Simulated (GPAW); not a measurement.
# C2 in line between two Mo chains: current against bias, fitted and tested on a withheld row

System: C2 in line between two Mo chains, 14 Mo and 2 C in the cell. Cell as run: a = 9.000, b = 9.000, c = 33.950 Å, angles 90.0, 90.0, 90.0°, 16 atoms. From the study “C2 in line between two Mo chains: transmission at several levels”.

Method: GPAW LCAO, PAW setups; Landauer transmission from Green's functions with principal layers (ASE), zero bias; GPAW LCAO, PAW setups; Landauer transmission from Green's functions with principal layers (ASE), zero bias (GPAW 26.7.0). Settings shared by all rows: DZP basis, PBE, grid spacing 0.2 Å, smearing width 0.1 eV, energies (-3, 3, 0.075) eV, broadening 0.0001 eV, 1×1×3 SCF mesh, 10 k-points along the leads, period 11.25 Å, temperature 300 K. The geometry was built from estimated bond lengths and not relaxed, so the numbers describe this model structure. The run had no spin polarisation, so a magnetic state, which chains and small molecules with open shells often have, wasn't tested. The currents use the zero-bias T(E) throughout, which holds only while the bias is small against the distance to the nearest feature.

Current through one cell, from the zero-bias transmission. not self-consistent under bias; the bias window is split evenly.

Computed values, one withheld:

| bias (V) | current (μA) |
| --- | --- |
| 0.1 | 16.0 |
| 0.2 | 32.0 |
| 0.5 | 80.0 |
| 1 | ? |
| 1.5 | 239.8 |
| 2 | 319.4 |

Q: Fit the rows given and predict the current at bias = 1 V.

**Law.** With a transmission fixed at zero bias and a window split evenly, the current is odd in the bias: the first term is the conductance and the next ones follow the change of the transmission across the window. In symbols, I = c1 V + c3 V³ + c5 V⁵, with current in μA.

**Fit.** Least squares on 5 rows gives c1 = 160.01, c3 = -0.045914 and c5 = -0.0078968.

| bias (V) | computed | fit | computed − fit |
| --- | --- | --- | --- |
| 0.1 | 16.0 | 16.00 | 0.00 |
| 0.2 | 32.0 | 32.00 | 0.00 |
| 0.5 | 80.0 | 80.00 | 0.00 |
| 1.5 | 239.8 | 239.80 | 0.00 |
| 2 | 319.4 | 319.40 | 0.00 |

In this fit the linear term is a conductance of 2.07 G₀ (G₀ = 77.48 μS).

**Prediction.** At bias = 1 V the law predicts 159.96 μA. The computed value is 159.9 μA, within one unit of its last digit of the prediction. The row lies between fitted rows, so this is an interpolation. The miss is of the size of the rounding of the printed values.

The run (GPAW, transmission, PBE, LCAO, Mo7C, 16 atoms, k-mesh 1×1×3, basis dzp, transverse mesh 1×1) took 6.4 min on 1 thread of Arm Neoverse N1, shared host.

[Hosts, paths, dates, database ids (printed as entryN), source tags and the programs' standing remarks are cut or masked in the printed files.]
